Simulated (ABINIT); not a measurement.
# Beyond one shot: BaZrSe3 (P1)

How far does self-consistency move the gap of BaZrSe3 (P1)?

Calculated with ABINIT 10.8.3; PBEsol and many-body steps on it, plane waves.

Most raw output is cut from this account.

### Step 1. Starting point

The structure is triclinic, space group P1 (No. 1). Conventional cell: a = 5.287 Å, b = 5.296 Å, c = 5.309 Å, α = 89.89°, β = 89.91°, γ = 89.96°. Ba has 12 Se at 3.63 to 3.88 Å nearest. Nearest to Zr lie 6 Se at 2.57 to 2.75 Å. Se has 2 Zr at 2.61 to 2.70 Å and 4 Ba at 3.69 to 3.80 Å nearest. Nearest to Se lie 2 Zr at 2.62 to 2.69 Å and 4 Ba at 3.63 to 3.88 Å. Se has 2 Zr at 2.57 to 2.75 Å and 4 Ba at 3.71 to 3.77 Å nearest. Farther neighbours and most contacts between anions are not listed.

The cell and positions are those that the Materials Project relaxed with its own functionals (PBE, PBE+U or r2SCAN), kept fixed. Spin-orbit coupling is left out unless a step names it.

### Step 2. Empty states on the mesh, 2×2×2 mesh, 118 bands

This step: ABINIT 10.8.3; DFT, PBEsol, plane waves, norm-conserving pseudopotentials.

The sums over transitions need many empty states on a uniform mesh; this step solves for them.

run.abi reads:

```
acell 3*1.0 Angstrom
rprim 
  5.287383000000 -0.000000000000 -0.000000000000
  0.003576000000 5.296392000000 -0.000000000000
  0.007950000000 0.010054000000 5.309462000000
ntypat 3
znucl 56 40 34
natom 5
typat 1 2 3 3 3
xred 
  0.998643000000 0.998478000000 0.998673000000
  0.476578000000 0.490069000000 0.476727000000
  0.488317000000 0.998506000000 0.502693000000
  0.983845000000 0.511636000000 0.518540000000
  0.492614000000 0.501310000000 0.993370000000
pp_dirpath "pseudos"
pseudos "Ba.upf, Zr.upf, Se.upf"
ecut 48
ngkpt 2 2 2
nshiftk 1
shiftk 0 0 0
kptopt 1
chksymbreak 0
iscf -2
irdden 1
istwfk *1
nband 118
nbdbuf 10
tolwfr 1e-09
nstep 60
prtvol 0
indata_prefix "in"
outdata_prefix "out"
tmpdata_prefix "tmp"
```

Started as:

```bash
OMP_NUM_THREADS=1 mpirun -n 4 abinit run.abi > log
```

Wall time 1.9 min (4 MPI ranks of Arm Neoverse V1, shared host); peak memory 0.65 GiB; 7.5 min of CPU time.

This step gave:

| Item | Value |
| --- | --- |
| gap | 0.1586 eV |
| k of the valence top | 0.5, 0.5, 0.5 |
| k of the conduction bottom | 0, 0, 0 |
| least direct gap | 0.6966 eV |
| k points computed | 8 |
| lowest point of the top converged band, above the valence top | 24.78 eV |

On this mesh the gap is 0.159 eV.

The density comes from a self-consistent run that is not shown.

### Step 3. Screening, 2×2×2 mesh, 108 bands, screening to 87.1 eV

The RPA dielectric matrix is built and inverted for each q.

This step: RPA screening on PBEsol, plane waves, norm-conserving pseudopotentials.

run.abi: that of step 2 with these lines changed.

```diff
@@ -23,10 +23,11 @@
 chksymbreak 0
-iscf -2
-irdden 1
 istwfk *1
-nband 118
-nbdbuf 10
-tolwfr 1e-09
-nstep 60
-prtvol 0
+occopt 1
+irdwfk 1
+optdriver 3
+nband 108
+ecuteps 3.2
+inclvkb 2
+awtr 1
+symchi 1
 indata_prefix "in"
```

Run time: 1.9 min. Hardware: 4 MPI ranks; peak memory 3 GiB.

This step gave:

| Quantity | Value |
| --- | --- |
| ε∞ with local fields, on this mesh, along the program's q direction | 24.36 |
| the same without local fields | 31.13 |
| plasma frequency | 29.52 eV |
| plane waves in the screening matrix | 257 |

Local fields lower ε∞ by 22 %. On a Γ-centred mesh this coarse the value itself is usually too large, while a short band sum pulls it down.

### Step 4. G0W0

The self-energy is evaluated for the states that the input lists, and the levels follow from it, in one-shot runs by the linearised quasiparticle equation.

This step: G0W0 on PBEsol, plane waves, norm-conserving pseudopotentials.

run.abi: that of step 3 with these lines changed.

```diff
@@ -26,8 +26,17 @@
 irdwfk 1
-optdriver 3
+optdriver 4
 nband 108
+gwcalctyp 0
+ecutsigx 48
+symsigma 1
+nkptgw 2
+kptgw 
+  0.5000000000 0.5000000000 0.5000000000
+  0.0000000000 0.0000000000 0.0000000000
+bdgw 
+  46 49
+  46 49
 ecuteps 3.2
-inclvkb 2
-awtr 1
-symchi 1
+irdscr 1
+ppmodel 1
 indata_prefix "in"
```

The job ended after 14 s (4 MPI ranks; peak memory 2.4 GiB; 57 s of CPU time).

Numbers from this step:

| Quantity | Value |
| --- | --- |
| G0W0 gap on the points computed | 0.7750 eV |
| starting gap on the mesh | 0.1586 eV |
| k of the valence top | 0.5, 0.5, 0.5 |
| k of the conduction bottom | 0, 0, 0 |
| Z at the valence top | 0.788 |
| Z at the conduction bottom | 0.792 |
| least direct G0W0 gap on the computed points | 1.336 eV |

The gap on the mesh goes from 0.16 eV to 0.78 eV, a correction of +0.62 eV.

### Step 5. QSGW, cycle 1

This step: QSGW on PBEsol, plane waves, norm-conserving pseudopotentials.

run.abi: that of step 4 with these lines changed.

```diff
@@ -28,12 +28,24 @@
 nband 108
-gwcalctyp 0
+gwcalctyp 28
 ecutsigx 48
-symsigma 1
-nkptgw 2
+symsigma 0
+nkptgw 8
 kptgw 
+  0.0000000000 0.0000000000 0.0000000000
+  0.5000000000 0.0000000000 0.0000000000
+  0.0000000000 0.5000000000 0.0000000000
+  0.5000000000 0.5000000000 0.0000000000
+  0.0000000000 0.0000000000 0.5000000000
+  0.5000000000 0.0000000000 0.5000000000
+  0.0000000000 0.5000000000 0.5000000000
   0.5000000000 0.5000000000 0.5000000000
-  0.0000000000 0.0000000000 0.0000000000
 bdgw 
-  46 49
-  46 49
+  39 53
+  39 53
+  39 53
+  39 53
+  39 53
+  39 53
+  39 53
+  39 53
 ecuteps 3.2
@@ -41,2 +53,3 @@
 ppmodel 1
+rhoqpmix 0.3
 indata_prefix "in"
```

The job ended after 81 s (4 MPI ranks; peak memory 4.2 GiB).

Numbers from this step:

| Quantity | Value |
| --- | --- |
| quasiparticle gap on the mesh | 0.9400 eV |
| gap of the density functional on the mesh | 0.1586 eV |
| k of the valence top | 0.5, 0.5, 0.5 |
| k of the conduction bottom | 0, 0, 0 |
| Z at the valence top | 1 |
| Z at the conduction bottom | 1 |
| least direct quasiparticle gap on the computed points | 1.516 eV |

Against G0W0 in ABINIT (2×2×2 mesh, 108 bands, screening to 87.1 eV, Godby-Needs plasmon pole), the gap moves by +0.165 eV.

### Step 6. Screening, 2×2×2 mesh, 108 bands, screening to 87.1 eV

This step: RPA screening on PBEsol, plane waves, norm-conserving pseudopotentials.

run.abi reads:

```
acell 3*1.0 Angstrom
rprim 
  5.287383000000 -0.000000000000 -0.000000000000
  0.003576000000 5.296392000000 -0.000000000000
  0.007950000000 0.010054000000 5.309462000000
ntypat 3
znucl 56 40 34
natom 5
typat 1 2 3 3 3
xred 
  0.998643000000 0.998478000000 0.998673000000
  0.476578000000 0.490069000000 0.476727000000
  0.488317000000 0.998506000000 0.502693000000
  0.983845000000 0.511636000000 0.518540000000
  0.492614000000 0.501310000000 0.993370000000
pp_dirpath "pseudos"
pseudos "Ba.upf, Zr.upf, Se.upf"
ecut 48
ngkpt 2 2 2
nshiftk 1
shiftk 0 0 0
kptopt 1
chksymbreak 0
istwfk *1
occopt 1
irdwfk 1
optdriver 3
nband 108
ecuteps 3.2
inclvkb 2
awtr 1
symchi 1
gwcalctyp 28
mbpt_sciss 0.941 eV
nqptdm 1
qptdm 
  0 0 0
indata_prefix "in"
outdata_prefix "out"
tmpdata_prefix "tmp"
```

The job ended after 78 s (4 MPI ranks; peak memory 3 GiB).

Numbers from this step:

| Item | Value |
| --- | --- |
| ε∞ with local fields, on this mesh, along the program's q direction | 17.27 |
| the same without local fields | 20.50 |
| plasma frequency | 29.52 eV |
| plane waves in the screening matrix | 257 |

This screening uses the functional's bands under a rigid shift, the mean opening of the cycle before.

### Step 7. Screening, 2×2×2 mesh, 108 bands, screening to 87.1 eV

This step: RPA screening on PBEsol from quasiparticle energies and orbitals, plane waves, norm-conserving pseudopotentials.

run.abi: that of step 6 with these lines changed.

```diff
@@ -32,7 +32,13 @@
 symchi 1
+irdqps 1
 gwcalctyp 28
-mbpt_sciss 0.941 eV
-nqptdm 1
+nqptdm 7
 qptdm 
-  0 0 0
+  0.5000000000 0.0000000000 0.0000000000
+  0.0000000000 0.5000000000 0.0000000000
+  0.5000000000 0.5000000000 0.0000000000
+  0.0000000000 0.0000000000 0.5000000000
+  0.5000000000 0.0000000000 0.5000000000
+  0.0000000000 0.5000000000 0.5000000000
+  0.5000000000 0.5000000000 0.5000000000
 indata_prefix "in"
```

mrgscr.stdin reads:

```
2
merged
q0_SCR
out_SCR
1
```

Started as:

```bash
OMP_NUM_THREADS=1 mpirun -n 4 abinit run.abi > log; mrgscr < mrgscr.stdin
```

The job ended after 42 s (4 MPI ranks; peak memory 2.7 GiB).

This step gave:

```
plasma frequency                    : 29.52 eV
plane waves in the screening matrix : 257
```

This screening reads the quasiparticle levels of the cycle before.

### Step 8. QSGW, cycle 2

The corrected levels of the last cycle go back in.

This step: QSGW on PBEsol, plane waves, norm-conserving pseudopotentials.

run.abi: that of step 7 with these lines changed.

```diff
@@ -26,12 +26,10 @@
 irdwfk 1
-optdriver 3
+optdriver 4
 nband 108
-ecuteps 3.2
-inclvkb 2
-awtr 1
-symchi 1
-irdqps 1
 gwcalctyp 28
-nqptdm 7
-qptdm 
+ecutsigx 48
+symsigma 0
+nkptgw 8
+kptgw 
+  0.0000000000 0.0000000000 0.0000000000
   0.5000000000 0.0000000000 0.0000000000
@@ -43,2 +41,16 @@
   0.5000000000 0.5000000000 0.5000000000
+bdgw 
+  39 53
+  39 53
+  39 53
+  39 53
+  39 53
+  39 53
+  39 53
+  39 53
+ecuteps 3.2
+irdscr 1
+ppmodel 1
+irdqps 1
+rhoqpmix 0.3
 indata_prefix "in"
```

Started as:

```bash
OMP_NUM_THREADS=1 mpirun -n 4 abinit run.abi > log
```

Run time: 83 s. Hardware: 4 MPI ranks; peak memory 4.2 GiB; 5.6 min of CPU time.

Numbers from this step:

```yaml
quasiparticle_gap_on_the_mesh: 1.041 eV
gap_of_the_density_functional_on_the_mesh: 0.1586 eV
k_of_the_valence_top: 0.5, 0.5, 0.5
k_of_the_conduction_bottom: 0, 0, 0
least_direct_quasiparticle_gap_on_the_computed_points: 1.627 eV
```

Against the cycle before, the gap moves by +0.101 eV.

### Step 9. Screening, 2×2×2 mesh, 108 bands, screening to 87.1 eV

This step: RPA screening on PBEsol, plane waves, norm-conserving pseudopotentials.

run.abi reads:

```
acell 3*1.0 Angstrom
rprim 
  5.287383000000 -0.000000000000 -0.000000000000
  0.003576000000 5.296392000000 -0.000000000000
  0.007950000000 0.010054000000 5.309462000000
ntypat 3
znucl 56 40 34
natom 5
typat 1 2 3 3 3
xred 
  0.998643000000 0.998478000000 0.998673000000
  0.476578000000 0.490069000000 0.476727000000
  0.488317000000 0.998506000000 0.502693000000
  0.983845000000 0.511636000000 0.518540000000
  0.492614000000 0.501310000000 0.993370000000
pp_dirpath "pseudos"
pseudos "Ba.upf, Zr.upf, Se.upf"
ecut 48
ngkpt 2 2 2
nshiftk 1
shiftk 0 0 0
kptopt 1
chksymbreak 0
istwfk *1
occopt 1
irdwfk 1
optdriver 3
nband 108
ecuteps 3.2
inclvkb 2
awtr 1
symchi 1
gwcalctyp 28
mbpt_sciss 1.034 eV
nqptdm 1
qptdm 
  0 0 0
indata_prefix "in"
outdata_prefix "out"
tmpdata_prefix "tmp"
```

It took 78 s on 4 MPI ranks; peak memory 3 GiB.

This step gave:

* ε∞ with local fields, on this mesh, along the program's q direction: 16.83
* the same without local fields: 19.90
* plasma frequency: 29.52 eV
* plane waves in the screening matrix: 257

This screening uses the functional's bands under a rigid shift, the mean opening of the cycle before.

### Step 10. Screening, 2×2×2 mesh, 108 bands, screening to 87.1 eV

This step: RPA screening on PBEsol from quasiparticle energies and orbitals, plane waves, norm-conserving pseudopotentials.

run.abi: that of step 9 with these lines changed.

```diff
@@ -32,7 +32,13 @@
 symchi 1
+irdqps 1
 gwcalctyp 28
-mbpt_sciss 1.034 eV
-nqptdm 1
+nqptdm 7
 qptdm 
-  0 0 0
+  0.5000000000 0.0000000000 0.0000000000
+  0.0000000000 0.5000000000 0.0000000000
+  0.5000000000 0.5000000000 0.0000000000
+  0.0000000000 0.0000000000 0.5000000000
+  0.5000000000 0.0000000000 0.5000000000
+  0.0000000000 0.5000000000 0.5000000000
+  0.5000000000 0.5000000000 0.5000000000
 indata_prefix "in"
```

mrgscr.stdin is that of step 7.

Started as:

```bash
OMP_NUM_THREADS=1 mpirun -n 4 abinit run.abi > log; mrgscr < mrgscr.stdin
```

Wall time 42 s (4 MPI ranks); peak memory 2.7 GiB.

This step gave:

```yaml
plasma_frequency: 29.52 eV
plane_waves_in_the_screening_matrix: 257
```

This screening reads the quasiparticle levels of the cycle before.

### Step 11. QSGW, cycle 3

This step: QSGW on PBEsol, plane waves, norm-conserving pseudopotentials.

run.abi: that of step 10 with these lines changed.

```diff
@@ -26,12 +26,10 @@
 irdwfk 1
-optdriver 3
+optdriver 4
 nband 108
-ecuteps 3.2
-inclvkb 2
-awtr 1
-symchi 1
-irdqps 1
 gwcalctyp 28
-nqptdm 7
-qptdm 
+ecutsigx 48
+symsigma 0
+nkptgw 8
+kptgw 
+  0.0000000000 0.0000000000 0.0000000000
   0.5000000000 0.0000000000 0.0000000000
@@ -43,2 +41,16 @@
   0.5000000000 0.5000000000 0.5000000000
+bdgw 
+  39 53
+  39 53
+  39 53
+  39 53
+  39 53
+  39 53
+  39 53
+  39 53
+ecuteps 3.2
+irdscr 1
+ppmodel 1
+irdqps 1
+rhoqpmix 0.3
 indata_prefix "in"
```

Started as:

```bash
OMP_NUM_THREADS=1 mpirun -n 4 abinit run.abi > log
```

The job ended after 82 s (4 MPI ranks; peak memory 4.2 GiB).

Numbers from this step:

```
quasiparticle gap on the mesh                         : 0.859 eV
gap of the density functional on the mesh             : 0.1586 eV
k of the valence top                                  : 0.5, 0.5, 0.5
k of the conduction bottom                            : 0, 0, 0
least direct quasiparticle gap on the computed points : 1.490 eV
```

Against the cycle before, the gap moves by −0.182 eV.

### Step 12. Screening, 2×2×2 mesh, 108 bands, screening to 87.1 eV

This step: RPA screening on PBEsol, plane waves, norm-conserving pseudopotentials.

run.abi reads:

```
acell 3*1.0 Angstrom
rprim 
  5.287383000000 -0.000000000000 -0.000000000000
  0.003576000000 5.296392000000 -0.000000000000
  0.007950000000 0.010054000000 5.309462000000
ntypat 3
znucl 56 40 34
natom 5
typat 1 2 3 3 3
xred 
  0.998643000000 0.998478000000 0.998673000000
  0.476578000000 0.490069000000 0.476727000000
  0.488317000000 0.998506000000 0.502693000000
  0.983845000000 0.511636000000 0.518540000000
  0.492614000000 0.501310000000 0.993370000000
pp_dirpath "pseudos"
pseudos "Ba.upf, Zr.upf, Se.upf"
ecut 48
ngkpt 2 2 2
nshiftk 1
shiftk 0 0 0
kptopt 1
chksymbreak 0
istwfk *1
occopt 1
irdwfk 1
optdriver 3
nband 108
ecuteps 3.2
inclvkb 2
awtr 1
symchi 1
gwcalctyp 28
mbpt_sciss 0.886 eV
nqptdm 1
qptdm 
  0 0 0
indata_prefix "in"
outdata_prefix "out"
tmpdata_prefix "tmp"
```

Elapsed: 78 s, on 4 MPI ranks; peak memory 3 GiB; 5.2 min of CPU time.

This step gave:

```yaml
eps_infinity_with_local_fields_on_this_mesh_along_the_program_s_q_direction: 17.55
the_same_without_local_fields: 20.89
plasma_frequency: 29.52 eV
plane_waves_in_the_screening_matrix: 257
```

This screening uses the functional's bands under a rigid shift, the mean opening of the cycle before.

### Step 13. Screening, 2×2×2 mesh, 108 bands, screening to 87.1 eV

This step: RPA screening on PBEsol from quasiparticle energies and orbitals, plane waves, norm-conserving pseudopotentials.

run.abi: that of step 12 with these lines changed.

```diff
@@ -32,7 +32,13 @@
 symchi 1
+irdqps 1
 gwcalctyp 28
-mbpt_sciss 0.886 eV
-nqptdm 1
+nqptdm 7
 qptdm 
-  0 0 0
+  0.5000000000 0.0000000000 0.0000000000
+  0.0000000000 0.5000000000 0.0000000000
+  0.5000000000 0.5000000000 0.0000000000
+  0.0000000000 0.0000000000 0.5000000000
+  0.5000000000 0.0000000000 0.5000000000
+  0.0000000000 0.5000000000 0.5000000000
+  0.5000000000 0.5000000000 0.5000000000
 indata_prefix "in"
```

mrgscr.stdin is that of step 10.

Started as:

```bash
OMP_NUM_THREADS=1 mpirun -n 4 abinit run.abi > log; mrgscr < mrgscr.stdin
```

Wall time 43 s (4 MPI ranks); peak memory 2.7 GiB.

This step gave:

```
plasma frequency                    : 29.52 eV
plane waves in the screening matrix : 257
```

This screening reads the quasiparticle levels of the cycle before.

### Step 14. QSGW, cycle 4

This step: QSGW on PBEsol, plane waves, norm-conserving pseudopotentials.

run.abi: that of step 13 with these lines changed.

```diff
@@ -26,12 +26,10 @@
 irdwfk 1
-optdriver 3
+optdriver 4
 nband 108
-ecuteps 3.2
-inclvkb 2
-awtr 1
-symchi 1
-irdqps 1
 gwcalctyp 28
-nqptdm 7
-qptdm 
+ecutsigx 48
+symsigma 0
+nkptgw 8
+kptgw 
+  0.0000000000 0.0000000000 0.0000000000
   0.5000000000 0.0000000000 0.0000000000
@@ -43,2 +41,16 @@
   0.5000000000 0.5000000000 0.5000000000
+bdgw 
+  39 53
+  39 53
+  39 53
+  39 53
+  39 53
+  39 53
+  39 53
+  39 53
+ecuteps 3.2
+irdscr 1
+ppmodel 1
+irdqps 1
+rhoqpmix 0.3
 indata_prefix "in"
```

Started as:

```bash
OMP_NUM_THREADS=1 mpirun -n 4 abinit run.abi > log
```

Elapsed: 83 s, on 4 MPI ranks; peak memory 4.2 GiB; 5.6 min of CPU time.

This step gave:

* quasiparticle gap on the mesh: 0.7210 eV
* gap of the density functional on the mesh: 0.1586 eV
* k of the valence top: 0.5, 0.5, 0.5
* k of the conduction bottom: 0, 0, 0
* least direct quasiparticle gap on the computed points: 1.378 eV

Against the cycle before, the gap moves by −0.138 eV.

### Step 15. Screening, 2×2×2 mesh, 108 bands, screening to 87.1 eV

This step: RPA screening on PBEsol, plane waves, norm-conserving pseudopotentials.

run.abi reads:

```
acell 3*1.0 Angstrom
rprim 
  5.287383000000 -0.000000000000 -0.000000000000
  0.003576000000 5.296392000000 -0.000000000000
  0.007950000000 0.010054000000 5.309462000000
ntypat 3
znucl 56 40 34
natom 5
typat 1 2 3 3 3
xred 
  0.998643000000 0.998478000000 0.998673000000
  0.476578000000 0.490069000000 0.476727000000
  0.488317000000 0.998506000000 0.502693000000
  0.983845000000 0.511636000000 0.518540000000
  0.492614000000 0.501310000000 0.993370000000
pp_dirpath "pseudos"
pseudos "Ba.upf, Zr.upf, Se.upf"
ecut 48
ngkpt 2 2 2
nshiftk 1
shiftk 0 0 0
kptopt 1
chksymbreak 0
istwfk *1
occopt 1
irdwfk 1
optdriver 3
nband 108
ecuteps 3.2
inclvkb 2
awtr 1
symchi 1
gwcalctyp 28
mbpt_sciss 0.761 eV
nqptdm 1
qptdm 
  0 0 0
indata_prefix "in"
outdata_prefix "out"
tmpdata_prefix "tmp"
```

Run time: 79 s. Hardware: 4 MPI ranks; peak memory 3 GiB.

Numbers from this step:

```yaml
eps_infinity_with_local_fields_on_this_mesh_along_the_program_s_q_direction: 18.21
the_same_without_local_fields: 21.82
plasma_frequency: 29.52 eV
plane_waves_in_the_screening_matrix: 257
```

This screening uses the functional's bands under a rigid shift, the mean opening of the cycle before.

### Step 16. Screening, 2×2×2 mesh, 108 bands, screening to 87.1 eV

This step: RPA screening on PBEsol from quasiparticle energies and orbitals, plane waves, norm-conserving pseudopotentials.

run.abi: that of step 15 with these lines changed.

```diff
@@ -32,7 +32,13 @@
 symchi 1
+irdqps 1
 gwcalctyp 28
-mbpt_sciss 0.761 eV
-nqptdm 1
+nqptdm 7
 qptdm 
-  0 0 0
+  0.5000000000 0.0000000000 0.0000000000
+  0.0000000000 0.5000000000 0.0000000000
+  0.5000000000 0.5000000000 0.0000000000
+  0.0000000000 0.0000000000 0.5000000000
+  0.5000000000 0.0000000000 0.5000000000
+  0.0000000000 0.5000000000 0.5000000000
+  0.5000000000 0.5000000000 0.5000000000
 indata_prefix "in"
```

mrgscr.stdin is that of step 13.

Started as:

```bash
OMP_NUM_THREADS=1 mpirun -n 4 abinit run.abi > log; mrgscr < mrgscr.stdin
```

The job ended after 42 s (4 MPI ranks; peak memory 2.7 GiB; 2.8 min of CPU time).

This step gave:

* plasma frequency: 29.52 eV
* plane waves in the screening matrix: 257

This screening reads the quasiparticle levels of the cycle before.

(Continued in part 2 of 2.)

[Paths, hosts, dates, memory and timing lines, banners, echoed tables and standing remarks are left out of the program output.]

[Logs are printed without paths, hosts, clocks, repeated set-up lines and the standing remarks that a program may print on its own settings, such as how far it seeks lower states.]

[Runs of the session that timed out or met a known fault of the program may be left out.]

[Hosts, paths, dates, database ids (printed as entryN), source tags and the programs' standing remarks are cut or masked in the printed files.]

[G0W0 gaps are taken among the corrected bands and points alone; a level outside them can change the order at an edge.]

[Where the unnamed code stands beside ABINIT at settings called matched, ABINIT's density can come from a denser mesh and the files from another edition; pairs whose starting gaps differed by over 0.03 eV were left out, so agreement reads better than it is.]
